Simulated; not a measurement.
# A ladder of settings on twisted silicene bilayer, 87.80° (52 atoms), part 2 of 2

Aim: see how far forces and energy of twisted silicene bilayer, 87.80° (52 atoms) move when the settings change, and what each change costs. A setting counts as converged where the r.m.s. difference of forces stays under 1 % of the r.m.s. force.

Kohn-Sham DFT, PBE+D4, PAW (set soft_2), plane waves.

So far. Step 4 (JTH PAW set (390 eV)): Forces differ from the reference by 7.7 meV/Å r.m.s., 3.3 % of their size. Step 5 (Functional LDA (no dispersion)): Forces differ from the reference by 51 meV/Å r.m.s., 22 % of their size.

### Step 6. Cutoff 200 eV

The basis is cut, and this run measures the price in accuracy. It goes from 420 to 200 eV.

This step: Kohn-Sham DFT, PBE+D4, PAW (set soft_2), plane waves.

input.yaml

```yaml
crystal:
  lattice:
    - [13.9174, 0.0, 0.0]
    - [-6.9587, 12.05282, 0.0]
    - [0.0, 0.0, 16.17]
  atoms:
    [... the 52 atom lines of step 2 ...]
kpoints:
  mp_grid: { grid: [3, 3, 1] }
hamiltonian:
  xc: pbe
  dispersion: d4
scf:
  occupations: { method: gaussian, width: 0.05 }
output:
  forces: true
  populations: true
  dos:
    method: { smearing: { sigma: 0.15 } }
    de: 0.1
    projected:
      site_lists:
        Si: [Si]
        layer_1: [0, 1, 2, 3, 4, 5, 6, 7, 8, 9, 10, 11, 12, 13, 14, 15, 16, 17, 18, 19, 20, 21, 22, 23, 24, 25]
        layer_2: [26, 27, 28, 29, 30, 31, 32, 33, 34, 35, 36, 37, 38, 39, 40, 41, 42, 43, 44, 45, 46, 47, 48, 49, 50, 51]
  eigenvalues: true
basis:
  ecutwfc: "200 eV"
```

Command:

```
$ dft run input.yaml --threads 4 --pin off --max-ram 8192MiB --backend cpu --events-out ev --progress --plain --runs-dir out
```

Numbers of over 12 decimals in the logs are rounded to 6 here.

Output:

```text
Warning: basis.ecutwfc = 200 eV is below the records' recommended 420 eV, and the density's cutoff is lower with it unless basis.ecutrho_ratio is high enough to keep the records' density cutoff: compare with a run at a higher cutoff
[...]
Crystal: 52 atoms, lattice volume = 2712.419 Å³
Basis set: ecut = 200 eV, 17491 PW (Γ), exchange–correlation on 144×144×150 points (8 copies of the dense FFT grid, shifted against one another)
Bands: 156, of which v1, the nominal top of the filled ones, is band 104 counted from 1 (103 counted from 0)
Symmetry: 1 space group operations
[...]
k-points: 5 of 9 (time reversal used)
[...]
SCF iter   1: F=—  HF=-33037.287399 eV  |F-HF|=—  |Δ(HF+E_count)|=         —  Δρ=2.96e-3  dr2=2.46e-1  ethr=1.77e-3  ⟨swp⟩=7.0  Hψ=4100  notcnv=0  defer=77
[...]
SCF iter  12: F=-33037.399001 eV  HF=-33037.399001 eV  |F-HF|=2.86e-8  |Δ(HF+E_count)|=   4.42e-8  Δρ=7.38e-7  dr2=5.01e-8  ethr=4.81e-11  ⟨swp⟩=16.4  Hψ=5582  notcnv=0
SCF 1 converged in 12 iterations: F = -33037.399001 eV  dr2 = 5.01e-8
[...]
SCF converged after 12 iterations
Free energy (F): -33037.399001 eV
[...]
Internal energy: -33037.374019 eV  (E = F + TS)
E sigma→0 (E₀):  -33037.386510 eV
Entropy (-TS):   -0.024983 eV (-0.480 meV/atom)
Fermi energy:    -0.417931 eV
[...]
--- Forces (eV/Å), atoms counted from 1 ---
  atom   1  Si    -0.05865031     0.17300956     0.49268177
  atom   2  Si     0.09851189    -0.03972348    -0.11853010
  atom   3  Si    -0.02061488    -0.27825820     0.48611629
  atom   4  Si    -0.04526370    -0.10286639    -0.11546420
  atom   5  Si     0.21956239    -0.05630451     0.52205053
  atom   6  Si    -0.24002475     0.15888744    -0.30076045
  atom   7  Si    -0.09115711    -0.30255672     0.39326963
  atom   8  Si    -0.02319083     0.04663984    -0.08477255
  atom   9  Si     0.18339908    -0.25038799     0.35451365
  atom  10  Si    -0.27544978     0.39567661    -0.23249875
  atom  11  Si     0.20386207     0.03561956     0.54286111
  atom  12  Si    -0.06281568     0.04080833    -0.07912322
  atom  13  Si     0.14719270    -0.09383883     0.35882129
  atom  14  Si     0.04253449     0.21422518    -0.12232776
[...]
atom  51  Si    -0.30997706    -0.04167063     0.10250588
  atom  52  Si     0.11458579     0.31495372    -0.57219424
  max |Σ_I F_I| component: 4.98e-5 eV/Å
--- Band table (eV; the first three rows and the last of 5) ---
[...]
--- Löwdin populations: 52 sites ---
  site symbol       q [e]
     0     Si      3.9584
     1     Si      3.9410
     2     Si      3.9680
[...]
51     Si      3.9604
  spilling = 0.012090 (of n_electrons = 208.000000)
```

Run time: 22 s. Hardware: 4 threads of Intel Xeon 6975P-C (Granite Rapids), shared host; peak memory 2.9 GiB; 84 s of CPU time.

The program notes that the cutoff lies under the one recommended for these potentials.

Forces differ from the reference by 52 meV/Å r.m.s., 22 % of their size, far over a tolerance of 1 %; the energy by +146 meV/atom. The setting is coarser than the default on purpose.

### Step 7. Γ point alone

Dropping to Γ tests how far the cell itself samples the zone.

input.yaml: that of step 6 with these lines changed.

```diff
@@ -8,3 +8,3 @@
 kpoints:
-  mp_grid: { grid: [3, 3, 1] }
+  mp_grid: { grid: [1, 1, 1] }
 hamiltonian:
@@ -18,3 +18,3 @@
   dos:
-    method: { smearing: { sigma: 0.15 } }
+    method: { smearing: { sigma: 0.08 } }
     de: 0.1
@@ -26,3 +26 @@
   eigenvalues: true
-basis:
-  ecutwfc: "200 eV"
```

Output:

```text
[...]
Crystal: 52 atoms, lattice volume = 2712.419 Å³
Basis set: ecut = 420 eV, 53041 PW (Γ), exchange–correlation on 192×192×240 points (8 copies of the dense FFT grid, shifted against one another)
Bands: 156, of which v1, the nominal top of the filled ones, is band 104 counted from 1 (103 counted from 0)
Symmetry: 1 space group operations
[...]
k-points: 1
[...]
SCF iter   1: F=—  HF=-33044.858387 eV  |F-HF|=—  |Δ(HF+E_count)|=         —  Δρ=2.11e-3  dr2=5.19e-1  ethr=1.77e-3  ⟨swp⟩=7.0  Hψ=809  notcnv=0  defer=26
[...]
SCF iter  12: F=-33044.827193 eV  HF=-33044.827193 eV  |F-HF|=3.66e-8  |Δ(HF+E_count)|=   4.57e-9  Δρ=8.78e-7  dr2=6.91e-8  ethr=4.81e-11  ⟨swp⟩=14.0  Hψ=1057  notcnv=0
SCF 1 converged in 12 iterations: F = -33044.827193 eV  dr2 = 6.91e-8
[...]
SCF converged after 12 iterations
Free energy (F): -33044.827193 eV
[...]
Internal energy: -33044.781679 eV  (E = F + TS)
E sigma→0 (E₀):  -33044.804436 eV
Entropy (-TS):   -0.045514 eV (-0.875 meV/atom)
Fermi energy:    -0.368519 eV
[...]
--- Forces (eV/Å), atoms counted from 1 ---
  atom   1  Si    -0.06175857     0.22462809     0.50670440
  atom   2  Si     0.18727034    -0.04211547     0.06527903
  atom   3  Si    -0.09468179    -0.16456029     0.46971048
  atom   4  Si    -0.03582503    -0.17083973     0.06341537
  atom   5  Si     0.35261765    -0.04291368     0.50831856
  atom   6  Si    -0.23214956     0.14495445    -0.28107801
  atom   7  Si    -0.15551940    -0.31872857     0.38110601
  atom   8  Si    -0.04329847    -0.03492351     0.06915442
  atom   9  Si     0.26433901    -0.32100357     0.36619261
  atom  10  Si    -0.26479155     0.50768231    -0.11759903
  atom  11  Si     0.13950265    -0.09425503     0.53083271
  atom  12  Si    -0.12599350     0.10024264     0.06836753
  atom  13  Si     0.17926359    -0.01285477     0.37247596
  atom  14  Si     0.09334972     0.27324216     0.04279063
[...]
atom  51  Si    -0.31576761    -0.12468164    -0.07625653
  atom  52  Si     0.11605972     0.38434165    -0.58343481
  max |Σ_I F_I| component: 7.03e-6 eV/Å
--- Band table (eV) ---
[...]
--- Löwdin populations: 52 sites ---
  site symbol       q [e]
     0     Si      3.9508
     1     Si      3.9385
     2     Si      3.9654
[...]
51     Si      3.9529
  spilling = 0.012517 (of n_electrons = 208.000000)
```

Elapsed: 11 s, on 4 threads; peak memory 1.9 GiB; 38 s of CPU time.

Forces differ from the reference by 69 meV/Å r.m.s., 30 % of their size, far over a tolerance of 1 %; the energy by +3.1 meV/atom. The setting is coarser than the default on purpose.

### Step 8. What each setting buys

Each row is set against the plane-wave reference (Kohn-Sham DFT, PBE+D4, PAW (set soft_2), plane waves; r.m.s. force component 0.234 eV/Å). Energies are set beside the reference only for runs with its functional, potentials and electron count. Times are for 4 threads of Intel Xeon 6975P-C (Granite Rapids), shared host. The reference's time includes ELF and grids, which some other runs skip.

| run | Δ force, r.m.s. (meV/Å) | share of r.m.s. force (%) | Δ energy (meV/atom) | cycles | time | host memory (GiB) |
| --- | --- | --- | --- | --- | --- | --- |
| reference | - | - | - | 12 | 69 s | 6.0 |
| functional RPBE+D4 | 60.8 | 26.0 | - | 12 | 63 s | 6.0 |
| JTH PAW set (390 eV) | 7.66 | 3.27 | - | 13 | 63 s | 5.5 |
| functional LDA (no dispersion) | 51.3 | 22.0 | - | 12 | 66 s | 5.7 |
| cutoff 200 eV | 52.5 | 22.4 | 146 | 12 | 22 s | 2.9 |
| Γ point alone | 69.4 | 29.7 | 3.09 | 12 | 11 s | 1.9 |

### Step 9. The reference in detail

The comparisons rest on this run, so its electronic structure is set out here.

Length of the force by element:

| element | coordination | atoms | mean length of the force (eV/Å) | spread | least | most |
| --- | --- | --- | --- | --- | --- | --- |
| Si | all | 52 | 0.367 | 0.171 | 0.0541 | 0.757 |

Intrinsic-atomic-orbital charges by element:

| element | coordination | atoms | mean charge (e) | spread | least | most |
| --- | --- | --- | --- | --- | --- | --- |
| Si | all | 52 | 0 | 0.0088 | -0.0159 | 0.0165 |

By region:

| region | atoms | mean length of the force (eV/Å) | net charge (e) |
| --- | --- | --- | --- |
| layer 1 | 26 | 0.359 | 0 |
| layer 2 | 26 | 0.376 | 0 |

Density of states as counts of states in windows of 0.5 eV (from the Fermi level), total and the larger projections:

| from (eV) | to (eV) | total | Si p | layer 1 | layer 2 | Si s |
| --- | --- | --- | --- | --- | --- | --- |
| -10 | -9.5 | 8.1 | 2.2 | 4.0 | 4.0 | 5.8 |
| -9.5 | -9 | 10.5 | 3.2 | 5.2 | 5.2 | 7.3 |
| -9 | -8.5 | 10.4 | 3.2 | 5.1 | 5.1 | 7.1 |
| -8.5 | -8 | 4.0 | 1.3 | 2.0 | 2.0 | 2.6 |
| -8 | -7.5 | 1.8 | 0.7 | 0.9 | 0.9 | 1.1 |
| -7.5 | -7 | 10.1 | 5.0 | 5.0 | 5.0 | 4.9 |
| -7 | -6.5 | 7.5 | 4.0 | 3.7 | 3.7 | 3.5 |
| -6.5 | -6 | 7.7 | 4.0 | 3.8 | 3.8 | 3.6 |
| -6 | -5.5 | 4.4 | 2.5 | 2.2 | 2.2 | 1.9 |
| -5.5 | -5 | 4.9 | 2.7 | 2.4 | 2.4 | 2.2 |
| -5 | -4.5 | 2.9 | 1.8 | 1.4 | 1.4 | 1.1 |
| -4.5 | -4 | 11.4 | 9.1 | 5.6 | 5.6 | 2.2 |
| -4 | -3.5 | 11.4 | 10.2 | 5.6 | 5.6 | 1.0 |
| -3.5 | -3 | 13.1 | 11.8 | 6.5 | 6.5 | 1.1 |
| -3 | -2.5 | 19.8 | 18.7 | 9.8 | 9.8 | 0.8 |
| -2.5 | -2 | 16.2 | 15.3 | 8.0 | 8.0 | 0.6 |
| -2 | -1.5 | 18.1 | 17.3 | 8.9 | 8.9 | 0.6 |
| -1.5 | -1 | 10.5 | 10.0 | 5.2 | 5.1 | 0.3 |
| -1 | -0.5 | 10.6 | 9.9 | 5.2 | 5.2 | 0.6 |
| -0.5 | 0 | 6.1 | 5.7 | 3.0 | 3.0 | 0.4 |
| 0 | 0.5 | 7.2 | 6.6 | 3.5 | 3.5 | 0.4 |
| 0.5 | 1 | 5.8 | 5.0 | 2.7 | 2.7 | 0.4 |
| 1 | 1.5 | 16.6 | 11.3 | 7.5 | 7.5 | 3.7 |
| 1.5 | 2 | 15.8 | 10.8 | 7.1 | 7.1 | 3.4 |

The curve was stored every 0.10 eV, coarse against its broadening of 0.08 eV, so these counts are rough.

Between -12 and -10 eV lie 18 more states.

The levels nearest the highest filled one (over half full), pooled over k-points and spins:

| level less the highest filled one (eV) | occupation |
| --- | --- |
| -0.106 | 2 |
| -0.103 | 2 |
| -0.0867 | 2 |
| -0.055 | 2.00 |
| -0.0096 | 1.92 |
| 0 | 1.86 |
| 0.0533 | 0.991 |
| 0.0554 | 0.942 |
| 0.0568 | 0.912 |
| 0.065 | 0.732 |
| 0.150 | 0.006 |
| 0.232 | 0 |

Planar average of the electrostatic potential energy along the normal, with the Fermi level as zero, after a running mean with a triangular window 4 Å wide at its base:

| height (Å) | potential energy (eV) |
| --- | --- |
| 0.0 | 4.74 |
| 0.4 | 4.74 |
| 0.9 | 4.74 |
| 1.3 | 4.74 |
| 1.9 | 4.73 |
| 2.3 | 4.72 |
| 2.7 | 4.68 |
| 3.2 | 4.50 |
| 3.6 | 4.07 |
| 4.2 | 2.66 |
| 4.6 | 0.87 |
| 5.0 | -1.33 |
| 5.5 | -4.21 |
| 5.9 | -5.69 |
| 6.5 | -5.83 |
| 6.9 | -4.58 |
| 7.3 | -2.83 |
| 7.8 | -1.08 |
| 8.2 | -0.89 |
| 8.8 | -2.29 |
| 9.2 | -4.02 |
| 9.6 | -5.52 |
| 10.1 | -5.94 |
| 10.5 | -4.80 |
| 11.0 | -2.08 |
| 11.5 | 0.17 |
| 11.9 | 2.13 |
| 12.4 | 3.83 |
| 12.8 | 4.40 |
| 13.3 | 4.65 |
| 13.7 | 4.71 |
| 14.1 | 4.73 |
| 14.7 | 4.73 |
| 15.1 | 4.74 |
| 15.6 | 4.74 |
| 16.0 | 4.74 |

Electrostatic potential energy in the ca plane at fractional y = 0.026, with atoms of Si within 0.2 Å of it. With pseudopotentials it is smooth inside the atoms' cores, unlike the true potential.

Ten even steps from '0' (-28 eV) to '9' (4 eV), each cell a mean:
```
99999999999999999999999999999999999999999999
99999999999999988788999998766789999999999999
99999999999999876668999986100268999999999999
99999999999999986567899985000068999999999999
99999999999999988788999997533589999999999999
99999999999999999999999998778899999999999999
99999999999999999999999986567899999999999999
99999999999999988788999987667899999999999999
99999999999999863114799987645789999999999999
99999999999999830000689987300479999999999999
99999999999999851002789997523589999999999999
99999999999999876667899987667899999999999999
99999999999998742468999851003799999999999999
99999999999998610058999730000689999999999999
99999999999999754578999862114799999999999999
99999999999999986667899998778999999999999999
99999999999999987667899999999999999999999999
99999999999999987778999999999999999999999999
99999999999998743368999998888999999999999999
99999999999997300027999987667899999999999999
99999999999998510037999987667899999999999999
99999999999999876679999998888899999999999999
99999999999999999999999999999999999999999999
99999999999999999999999999999999999999999999
```
Columns run along c (16.2 Å; values clipped at the 3rd and 97th percentile), rows up along a (13.9 Å). Atoms in or near the plane, at fractional coordinates: Si at (0.40, 0.59), Si at (0.60, 0.44).

ELF in the ca plane at fractional y = 0.026, with atoms of Si within 0.2 Å of it. It is the smooth field of the valence electrons, not physical close to the nuclei.

Values, 13 rows by 16 columns, each cell a mean:
```
0.00 0.00 0.00 0.02 0.15 0.36 0.41 0.17 0.08 0.28 0.34 0.24 0.05 0.00 0.00 0.00
0.00 0.00 0.00 0.04 0.34 0.79 0.89 0.53 0.22 0.49 0.53 0.71 0.24 0.02 0.00 0.00
0.00 0.00 0.00 0.01 0.10 0.32 0.45 0.26 0.24 0.65 0.68 0.58 0.15 0.01 0.00 0.00
0.00 0.00 0.00 0.01 0.07 0.21 0.23 0.10 0.37 0.67 0.57 0.23 0.03 0.00 0.00 0.00
0.00 0.00 0.00 0.02 0.17 0.50 0.54 0.51 0.37 0.86 0.85 0.55 0.11 0.01 0.00 0.00
0.00 0.00 0.00 0.02 0.20 0.53 0.50 0.64 0.25 0.63 0.68 0.63 0.16 0.01 0.00 0.00
0.00 0.00 0.00 0.07 0.43 0.77 0.80 0.42 0.45 0.75 0.74 0.37 0.05 0.00 0.00 0.00
0.00 0.00 0.00 0.11 0.57 0.77 0.72 0.37 0.54 0.47 0.46 0.25 0.03 0.00 0.00 0.00
0.00 0.00 0.00 0.03 0.25 0.65 0.77 0.51 0.21 0.45 0.40 0.16 0.02 0.00 0.00 0.00
0.00 0.00 0.00 0.04 0.29 0.62 0.71 0.40 0.09 0.22 0.19 0.08 0.01 0.00 0.00 0.00
0.00 0.00 0.01 0.16 0.66 0.63 0.46 0.31 0.35 0.76 0.69 0.30 0.04 0.00 0.00 0.00
0.00 0.00 0.00 0.08 0.44 0.57 0.48 0.22 0.27 0.71 0.69 0.34 0.05 0.00 0.00 0.00
0.00 0.00 0.00 0.01 0.04 0.09 0.10 0.04 0.03 0.10 0.10 0.05 0.01 0.00 0.00 0.00
```
Columns run along c (16.2 Å), rows up along a (13.9 Å). Atoms in or near the plane, at fractional coordinates: Si at (0.40, 0.59), Si at (0.60, 0.44).

Intrinsic-atomic-orbital charges run from -0.02 to +0.02 e. Within 0.4 eV of the Fermi level the largest share is Si p (94 % of the projected weight). The potential stands 4.74 eV above the Fermi level over the upper face and 4.74 eV under the lower one, a reading of the work function, with no dipole correction.

### Step 10. Structure statistics

Bonds and neighbours are counted at the geometry of the runs.

Normalised to the volume that the atoms fill. Pair distribution function in bins of 0.2 Å:

| r (Å) | total |
| --- | --- |
| 2.20 | 4.62 |
| 2.40 | 0.00 |
| 2.60 | 0.00 |
| 2.80 | 0.00 |
| 3.00 | 0.00 |
| 3.20 | 0.00 |
| 3.40 | 0.18 |
| 3.60 | 0.00 |
| 3.80 | 3.46 |
| 4.00 | 0.46 |
| 4.20 | 0.07 |
| 4.40 | 1.67 |
| 4.60 | 0.46 |
| 4.80 | 0.11 |
| 5.00 | 0.65 |
| 5.20 | 0.17 |
| 5.40 | 0.13 |
| 5.60 | 0.31 |
| 5.80 | 0.62 |
| 6.00 | 1.30 |
| 6.20 | 0.31 |
| 6.40 | 0.24 |
| 6.60 | 1.20 |
| 6.80 | 0.24 |
| 7.00 | 0.27 |
| 7.20 | 0.27 |
| 7.40 | 0.21 |
| 7.60 | 0.14 |

Bonds by pair of elements; cutoffs follow the first minimum of g(r), held within bounds set by covalent radii, and pairs that aren't listed don't count as bonded:

| pair A-B | cutoff (Å) | bonds | mean length (Å) | spread (Å) | shortest (Å) | B about A | A about B |
| --- | --- | --- | --- | --- | --- | --- | --- |
| Si-Si | 2.68 | 78 | 2.27 | 0.013 | 2.23 | 3 | 3 |

How many atoms have how many bonded neighbours:

| element | mean | 3 |
| --- | --- | --- |
| Si | 3 | 52 |

Bond angles, per cent of each kind in bins of 5°:

| angle (°) | Si-Si-Si |
| --- | --- |
| 110–115 | 1.9 |
| 115–120 | 98.1 |

Bond angles (no mean is given where the spread exceeds 20°):

| angle | count | mean (°) | spread (°) |
| --- | --- | --- | --- |
| Si-Si-Si | 156 | 116 | 0.6 |

Counting bonds as in the table, all Si atoms have 3 bonded neighbours. The Si-Si-Si angle averages 116° with a spread of 0.6°.

The surroundings of Si19, which bears the longest force, nearest first, numbered as they follow in the input and with coordinates relative to it.

| atom | x | y | z | distance (Å) | bonds | intrinsic-atomic-orbital charge (e) | Fx | Fy | Fz (eV/Å) |
| --- | --- | --- | --- | --- | --- | --- | --- | --- | --- |
| Si19 | 0.00 | 0.00 | 0.00 | 0.00 | 3 | -0.01 | -0.55 | 0.06 | 0.52 |
| Si20 | 1.57 | -1.53 | -0.42 | 2.23 | 3 | 0.01 | 0.46 | -0.36 | -0.12 |
| Si22 | 0.52 | 2.15 | -0.45 | 2.26 | 3 | 0.01 | -0.02 | 0.27 | -0.06 |
| Si14 | -2.15 | -0.62 | -0.42 | 2.28 | 3 | 0.01 | 0.04 | 0.21 | -0.03 |
| Si40 | 0.51 | -0.92 | 3.30 | 3.47 | 3 | -0.01 | 0.04 | -0.25 | -0.43 |
| Si17 | 1.07 | -3.69 | 0.01 | 3.84 | 3 | -0.01 | 0.01 | -0.09 | 0.26 |
| Si21 | -1.09 | 3.69 | -0.02 | 3.85 | 3 | -0.01 | 0.32 | 0.14 | 0.31 |
| Si25 | 3.74 | -0.94 | 0.00 | 3.85 | 3 | 0.00 | -0.12 | 0.22 | 0.43 |
| Si1 | 2.67 | 2.79 | 0.00 | 3.86 | 3 | -0.01 | -0.06 | 0.17 | 0.40 |
| Si11 | -2.71 | -2.78 | 0.01 | 3.88 | 3 | -0.02 | 0.20 | 0.04 | 0.45 |
| Si13 | -3.76 | 0.95 | 0.01 | 3.88 | 3 | 0.00 | 0.15 | -0.09 | 0.27 |
| Si39 | -0.01 | 1.24 | 3.73 | 3.93 | 3 | 0.01 | -0.46 | 0.05 | 0.10 |

The column of bonds counts only the pairs Si-Si within 2.68 Å; other neighbours, such as metal atoms beside each other in a compound, aren't counted, and periodic images can show an atom twice.

### Step 11. What came out

```json
{
  "free energy per atom": "-635.4805 eV/atom",
  "r.m.s. force component": "0.2338 eV/Å",
  "potential in mid-vacuum, over the Fermi level": "4.736 eV",
  "wall time of the 6 DFT runs": "4.9 min"
}
```

In words: No finished run tests a higher cutoff or a denser k-mesh on its own, so convergence there is open, and in a cell without a clear gap sampling can be the largest error. Of the numerical variants, cutoff 200 eV (22 %) and Γ point alone (30 %) lie over 1 %. Among the changes of functional, dispersion, potentials or spin set against this reference, functional RPBE+D4 moves the forces most, by 61 meV/Å r.m.s. (26 %).

No gap is quoted, since levels at the Fermi energy are partly filled. The potential stands 4.74 eV above the Fermi level over the upper face and 4.74 eV under the lower one, a reading of the work function, with no dipole correction. Counting bonds as in the table, all Si atoms have 3 bonded neighbours.

**Limits.** The geometry was built by rule, was displaced at random and isn't relaxed at this level: its force components are 0.23 eV/Å r.m.s.

[Logs are printed without paths, hosts, clocks, repeated set-up lines and the standing remarks that a program may print on its own settings, such as how far it seeks lower states.]

[Hosts, paths, dates, database ids (printed as entryN), source tags and the programs' standing remarks are cut or masked in the printed files.]
